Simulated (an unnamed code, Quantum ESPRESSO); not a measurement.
# Gate doping of arsenene, 2 layers, AB stacking, part 2 of 7

Wanted: induced charge and band edges of arsenene, 2 layers, AB stacking beside a charged plate.

Quantum ESPRESSO 7.5; plane-wave DFT, LDA, GBRV ultrasoft pseudopotentials; geometry by the unnamed code with PAW datasets.

So far: The structure; Relaxation with the unnamed code.

### 3. Ground state: neutral sheet, no gate

The neutral sheet is the reference for densities and bands.

Level of this step: plane-wave DFT, LDA, GBRV ultrasoft pseudopotentials (Quantum ESPRESSO 7.5).

Contents of g0.in:

```
&control
  prefix = 'g0'
  outdir = './out'
  pseudo_dir = './pseudo'
  calculation = 'scf'
  tprnfor = .true.
  tefield = .true.
  dipfield = .true.
/
&system
  ibrav = 0
  nat = 4
  ntyp = 1
  ecutwfc = 40
  ecutrho = 200
  occupations = 'smearing'
  smearing = 'fd'
  degauss = 0.004
  edir = 3
  emaxpos = 0.194406
  eopreg = 0.01
  eamp = 0.0
  nbnd = 16
/
&electrons
  conv_thr = 1e-07
  mixing_beta = 0.4
  electron_maxstep = 120
  mixing_mode = 'local-TF'
/
ATOMIC_SPECIES
  As  74.9216  as_lda_v1.uspp.F.UPF
CELL_PARAMETERS angstrom
  3.67056892275029 -0.00000000000000 0.00000000000000
  -1.83528446137514 3.17880593344343 0.00000000000000
  0.00000000000000 0.00000000000000 28.10000000000000
ATOMIC_POSITIONS crystal
  As  0.666666666667 0.333333333333 0.412549748815
  As  0.333333333333 0.666666666667 0.460393513725
  As  -0.000000000000 -0.000000000000 0.539606483220
  As  0.666666666667 0.333333333333 0.587450254240
K_POINTS automatic
  12 12 1 0 0 0
```

The run is started by

```
$ OMP_NUM_THREADS=1 mpirun -n 8 pw.x -nk 8 -in g0.in > g0.out
```

The log of the run:

```text
Program PWSCF v.7.5 starts
[citation notice left out]

     Parallel version (MPI & OpenMP), running on       8 processor cores
     Number of MPI processes:                 8
     Threads/MPI process:                     1

     MPI processes distributed on     1 nodes
[...]
Current dimensions of program PWSCF are:
     Max number of different atomic species (ntypx) = 10
     Max number of k-points (npk) =  40000
     Max angular momentum in pseudopotentials (lmaxx) =  4
     Presently no symmetry can be used with electric field

     K-points division:     npool     =       8
     Subspace diagonalization in iterative solution of the eigenvalue problem:
     a serial algorithm will be used

     G-vector sticks info
     --------------------
     sticks:   dense  smooth     PW     G-vecs:    dense   smooth      PW
     Sum         661     517    163               105683    75273   14001

     Using Slab Decomposition

     bravais-lattice index     =            0
     lattice parameter (alat)  =       6.9364  a.u.
     unit-cell volume          =    2212.5868 (a.u.)^3
     number of atoms/cell      =            4
     number of atomic types    =            1
     number of electrons       =        20.00
     number of Kohn-Sham states=           16
     kinetic-energy cutoff     =      40.0000  Ry
     charge density cutoff     =     200.0000  Ry
     scf convergence threshold =      1.0E-07
     mixing beta               =       0.4000
     number of iterations used =            8  local-TF  mixing
     Exchange-correlation= SLA  PZ   NOGX NOGC
                           (   1   1   0   0   0   0   0)

     celldm(1)=   6.936370  celldm(2)=   0.000000  celldm(3)=   0.000000
     celldm(4)=   0.000000  celldm(5)=   0.000000  celldm(6)=   0.000000

     crystal axes: (cart. coord. in units of alat)
               a(1) = (   1.000000  -0.000000   0.000000 )
               a(2) = (  -0.500000   0.866025   0.000000 )
               a(3) = (   0.000000   0.000000   7.655489 )

     reciprocal axes: (cart. coord. in units 2 pi/alat)
               b(1) = (  1.000000  0.577350 -0.000000 )
               b(2) = (  0.000000  1.154701 -0.000000 )
               b(3) = ( -0.000000 -0.000000  0.130625 )

     PseudoPot. # 1 for As read from file:
     ./pseudo/as_lda_v1.uspp.F.UPF
     Pseudo is Ultrasoft + core correction, Zval =  5.0
     Generated by new atomic code, or converted to UPF format
     Using radial grid of  875 points,  6 beta functions with:
                l(1) =   0
                l(2) =   0
                l(3) =   1
                l(4) =   1
                l(5) =   2
                l(6) =   2
     Q(r) pseudized with  8 coefficients,  rinner =    1.300   1.300   1.300
                                                       1.300   1.300

     atomic species   valence    mass     pseudopotential
     As                5.00    74.92160     As( 1.00)

     No symmetry found

   Cartesian axes

     site n.     atom                  positions (alat units)
         1        As     tau(   1) = (   0.5000000   0.2886751   3.1582701  )
         2        As     tau(   2) = (  -0.0000000   0.5773503   3.5245375  )
         3        As     tau(   3) = (   0.0000000   0.0000000   4.1309515  )
         4        As     tau(   4) = (   0.5000000   0.2886751   4.4972190  )

     number of k points=    74  Fermi-Dirac smearing, width (Ry)=  0.0040
                       cart. coord. in units 2pi/alat
        k(    1) = (   0.0000000   0.0000000   0.0000000), wk =   0.0138889
        k(    2) = (   0.0000000   0.0962250   0.0000000), wk =   0.0277778
        k(    3) = (   0.0000000   0.1924501   0.0000000), wk =   0.0277778
        k(    4) = (   0.0000000   0.2886751   0.0000000), wk =   0.0277778
        k(    5) = (   0.0000000   0.3849002   0.0000000), wk =   0.0277778
        k(    6) = (   0.0000000   0.4811252   0.0000000), wk =   0.0277778
        k(    7) = (   0.0000000  -0.5773503   0.0000000), wk =   0.0138889
        k(    8) = (   0.0833333   0.0481125   0.0000000), wk =   0.0277778
        k(    9) = (   0.0833333   0.1443376   0.0000000), wk =   0.0277778
        k(   10) = (   0.0833333   0.2405626   0.0000000), wk =   0.0277778
[...]
k(   74) = (  -0.5000000  -0.8660254   0.0000000), wk =   0.0138889

     Dense  grid:   105683 G-vectors     FFT dimensions: (  32,  32, 240)

     Smooth grid:    75273 G-vectors     FFT dimensions: (  27,  27, 216)

     Initial potential from superposition of free atoms

     starting charge      19.9992, renormalised to      20.0000

     negative rho (up, down):  2.221E-04 0.000E+00

     Adding external electric field

     Computed dipole along edir(3) :
        Dipole                0.0000 Ry au,          0.0000 Debye
        Dipole field          0.0000 Ry au,

        Potential amp.       -0.0000 Ry
        Total length         52.5703 bohr

     Starting wfcs are   16 randomized atomic wfcs

     Self-consistent Calculation

     iteration #  1     ecut=    40.00 Ry     beta= 0.40
     Davidson diagonalization with overlap
     ethr =  1.00E-02,  avg # of iterations =  2.9

     Threshold (ethr) on eigenvalues was too large:
     Diagonalizing with lowered threshold

     Davidson diagonalization with overlap
     ethr =  1.61E-04,  avg # of iterations =  4.0

     negative rho (up, down):  1.246E-04 0.000E+00

     Adding external electric field

     Computed dipole along edir(3) :
        Dipole               -0.0126 Ry au,         -0.0320 Debye
        Dipole field         -0.0001 Ry au,

        Potential amp.        0.0075 Ry
        Total length         52.5703 bohr

     total energy              =    -159.19373134 Ry
     estimated scf accuracy    <       0.03323461 Ry

     iteration #  2     ecut=    40.00 Ry     beta= 0.40
[...]
negative rho (up, down):  6.755E-05 0.000E+00

[...]
Dipole               -0.0525 Ry au,         -0.1335 Debye
[...]
total energy              =    -159.18898353 Ry
     estimated scf accuracy    <       0.01740395 Ry

     iteration #  3     ecut=    40.00 Ry     beta= 0.40
[...]
negative rho (up, down):  1.572E-07 0.000E+00

[...]
Dipole               -0.1153 Ry au,         -0.2930 Debye
[...]
total energy              =    -159.18979095 Ry
     estimated scf accuracy    <       0.00120278 Ry

     iteration #  5     ecut=    40.00 Ry     beta= 0.40
[...]
negative rho (up, down):  2.385E-04 0.000E+00

[...]
Dipole               -0.1289 Ry au,         -0.3277 Debye
[...]
total energy              =    -159.18978452 Ry
     estimated scf accuracy    <       0.00084148 Ry

     iteration #  6     ecut=    40.00 Ry     beta= 0.40
[...]
negative rho (up, down):  5.602E-06 0.000E+00

[...]
Dipole               -0.0833 Ry au,         -0.2116 Debye
[...]
total energy              =    -159.18981260 Ry
     estimated scf accuracy    <       0.00024155 Ry

     iteration #  7     ecut=    40.00 Ry     beta= 0.40
[...]
negative rho (up, down):  1.233E-06 0.000E+00

[...]
Dipole               -0.0732 Ry au,         -0.1861 Debye
[...]
total energy              =    -159.18981756 Ry
     estimated scf accuracy    <       0.00022515 Ry

     iteration #  8     ecut=    40.00 Ry     beta= 0.40
[...]
negative rho (up, down):  5.377E-06 0.000E+00

[...]
Dipole               -0.0562 Ry au,         -0.1429 Debye
[...]
total energy              =    -159.18978365 Ry
     estimated scf accuracy    <       0.00017818 Ry

     iteration #  9     ecut=    40.00 Ry     beta= 0.40
[...]
negative rho (up, down):  1.971E-04 0.000E+00

[...]
Dipole               -0.0276 Ry au,         -0.0702 Debye
[...]
total energy              =    -159.18977087 Ry
     estimated scf accuracy    <       0.00009250 Ry

     iteration # 10     ecut=    40.00 Ry     beta= 0.40
[...]
negative rho (up, down):  7.396E-04 0.000E+00

[...]
Dipole               -0.0085 Ry au,         -0.0216 Debye
[...]
total energy              =    -159.18976610 Ry
     estimated scf accuracy    <       0.00004685 Ry

     iteration # 11     ecut=    40.00 Ry     beta= 0.40
[...]
negative rho (up, down):  5.633E-04 0.000E+00

[...]
Dipole               -0.0097 Ry au,         -0.0247 Debye
[...]
total energy              =    -159.18977060 Ry
     estimated scf accuracy    <       0.00001024 Ry

     iteration # 12     ecut=    40.00 Ry     beta= 0.40
[...]
negative rho (up, down):  5.822E-04 0.000E+00

[...]
Dipole               -0.0019 Ry au,         -0.0047 Debye
[...]
total energy              =    -159.18977454 Ry
     estimated scf accuracy    <       0.00000708 Ry

     iteration # 13     ecut=    40.00 Ry     beta= 0.40
[...]
negative rho (up, down):  5.561E-04 0.000E+00

[...]
Dipole               -0.0007 Ry au,         -0.0018 Debye
[...]
total energy              =    -159.18977603 Ry
     estimated scf accuracy    <       0.00000120 Ry

     iteration # 14     ecut=    40.00 Ry     beta= 0.40
[...]
negative rho (up, down):  5.004E-04 0.000E+00

[...]
Dipole                0.0002 Ry au,          0.0005 Debye
[...]
total energy              =    -159.18977686 Ry
     estimated scf accuracy    <       0.00000049 Ry

     iteration # 15     ecut=    40.00 Ry     beta= 0.40
[...]
negative rho (up, down):  4.927E-04 0.000E+00

[...]
Dipole               -0.0002 Ry au,         -0.0005 Debye
[...]
End of self-consistent calculation

          k = 0.0000 0.0000 0.0000 (  9317 PWs)   bands (ev):

   -16.3487 -15.6456 -10.7752  -8.6012  -3.5393  -2.9648  -2.9648  -2.7794
    -2.7794  -1.7865  -1.2478   0.1419   0.1419   0.7466   1.2123   1.2123

          k = 0.0000 0.0962 0.0000 (  9364 PWs)   bands (ev):

   -16.2590 -15.5595 -10.7392  -8.6693  -3.9920  -3.6778  -3.2791  -3.2478
    -2.8750  -1.3643  -0.6927  -0.0011   0.3379   0.8673   1.4199   1.4235

          k = 0.0000 0.1925 0.0000 (  9372 PWs)   bands (ev):

   -15.9919 -15.3046 -10.6648  -8.9399  -5.3178  -4.5744  -3.7614  -3.2707
    -3.2163  -1.9520  -0.4943   0.4063   0.7088   1.1159   1.8839   2.0155

          k = 0.0000 0.2887 0.0000 (  9426 PWs)   bands (ev):

   -15.5548 -14.8935 -10.6819  -9.5170  -6.4364  -5.0953  -4.2632  -3.6300
    -3.4495  -2.6008  -0.8557   0.4665   0.9268   1.1735   2.3651   2.5502

          k = 0.0000 0.3849 0.0000 (  9448 PWs)   bands (ev):

   -14.9665 -14.3610 -11.0412 -10.2896  -7.0352  -5.1845  -4.6587  -4.1896
    -3.9815  -2.7501  -1.2424   0.4949   0.6715   0.9478   2.5093   2.6991

          k = 0.0000 0.4811 0.0000 (  9472 PWs)   bands (ev):

   -14.2810 -13.8241 -11.7317 -11.0283  -7.0449  -5.2831  -4.9074  -4.7013
    -4.2094  -3.0006  -1.2189   0.0564   0.4594   0.8985   2.4790   2.8545

[...]
the Fermi energy is    -1.3175 ev

!    total energy              =    -159.18977709 Ry
     estimated scf accuracy    <       0.00000004 Ry
     smearing contrib. (-TS)   =      -0.00064377 Ry
     internal energy E=F+TS    =    -159.18913332 Ry

     The total energy is F=E-TS. E is the sum of the following terms:
     one-electron contribution =    -594.04331462 Ry
     hartree contribution      =     301.23906255 Ry
     xc contribution           =    -124.24947587 Ry
     ewald contribution        =     257.86459461 Ry
     electric field correction =       0.00000000 Ry

     convergence has been achieved in  15 iterations

     negative rho (up, down):  4.927E-04 0.000E+00

     Forces acting on atoms (cartesian axes, Ry/au):

     atom    1 type  1   force =    -0.00000015   -0.00000011    0.00954010
     atom    2 type  1   force =     0.00000012   -0.00000026   -0.00421458
     atom    3 type  1   force =    -0.00000000    0.00000031    0.00420796
     atom    4 type  1   force =     0.00000003    0.00000006   -0.00953347

     Total force =     0.014743     Total SCF correction =     0.000073

[...]
=------------------------------------------------------------------------------=
   JOB DONE.
=------------------------------------------------------------------------------=
[key lines of the parts left out:]
Dipole field         -0.0000 Ry au,
```

Numbers from this step:

```
free energy                          : -2165.8873 eV
energy at zero smearing              : -2165.8829 eV
Fermi energy                         : -1.317 eV
dipole along the normal              : -1.04e-4 e·Å
valence top, on the run's zero       : -1.364 eV
conduction bottom, on the run's zero : -1.248 eV
gap by band count                    : 0.1165 eV
```

The run needed 15 iterations to bring the estimated error under 1e-07 Ry.

### 4. Density by pp.x

The density shows how far the electrons spill into the vacuum.

Contents of g0.rho.in:

```
&inputpp
  prefix = 'g0'
  outdir = './out'
  filplot = 'g0.rho.dat'
  plot_num = 0
/
```

The run is started by

```
$ OMP_NUM_THREADS=1 mpirun -n 8 pp.x -in g0.rho.in > g0.rho.out
```

The log of the run:

```text
[banner, memory and clock lines left out]
Program POST-PROC v.7.5 starts

          URL

     ./out/g0.save/

     IMPORTANT: XC functional enforced from input :
     Exchange-correlation= PZ
                           (   1   1   0   0   0   0   0)
     Any further DFT definition will be discarded
     Please, verify this is what you really want

     negative rho (up, down):  4.927E-04 0.000E+00

     Adding external electric field

     Computed dipole along edir(3) :
        Dipole               -0.0002 Ry au,         -0.0005 Debye
        Dipole field         -0.0000 Ry au,

        Potential amp.        0.0001 Ry
        Total length         52.5703 bohr

     Calling punch_plot, plot_num =   0
     Writing data to file  g0.rho.dat
     Message from routine chdens:
     namelist plot not found or invalid, exiting
```

Numbers from this step:

```
electrons by integration : 20.00 e
```

Mean over planes. The valence density, planar mean by z:

z (Å), valence density, planar mean (e/Å³) and a bar:
```
        7      0.000 
        8      0.000 
        9      0.001 
       10      0.021 ##
       11      0.190 ##################
       12      0.304 ############################
       13      0.263 ########################
       14      0.154 ##############
       15      0.239 ######################
       16      0.323 ##############################
       17      0.201 ###################
       18      0.028 ###
       19      0.002 
       20      0.000 
       21      0.000
```

Valence density in the ca plane at fractional y = 0.333, with atoms of As within 0.2 Å of it. It is the smooth field of the valence electrons, not physical close to the nuclei.

Ten steps, logarithmic in the rise over the least value, from '0' (0.0 e/Å³) to '9' (1.1 e/Å³), each cell a mean:
```
00000000000123577887665445567787764210000000
00000000000135788788654334567877875310000000
00000000000135788978654333467798886421000000
00000000000135788978654333467799886421000000
00000000000135788788654334567877875310000000
00000000000124577887665445567788764210000000
00000000000012456677766555667766543110000000
00000000000011234566776666777654432100000000
00000000000011234566776666777654432100000000
00000000000012455667766556677666543100000000
```
Columns run along c (16.0 Å, from fractional 0.20 to 0.77 of the cell), rows up along a (3.7 Å). Atoms in or near the plane, at fractional coordinates: As at (0.41, 0.67), As at (0.59, 0.67).

### 5. Electrostatic potential

The neutral sheet's potential is written as the reference.

Contents of g0.pot.in:

```
&inputpp
  prefix = 'g0'
  outdir = './out'
  filplot = 'g0.pot.dat'
  plot_num = 11
/
```

The run is started by

```
$ OMP_NUM_THREADS=1 mpirun -n 8 pp.x -in g0.pot.in > g0.pot.out
```

[end of part 2 of 7]

[Logs are printed without paths, hosts, clocks, repeated set-up lines and the standing remarks that a program may print on its own settings, such as how far it seeks lower states.]

[Hosts, paths, dates, database ids (printed as entryN), source tags and the programs' standing remarks are cut or masked in the printed files.]

[Maps of the electrostatic potential energy from the unnamed code leave out the sawtooth potential of an applied field or a dipole correction, so their vacuum need not be flat; planar profiles and work functions include it.]
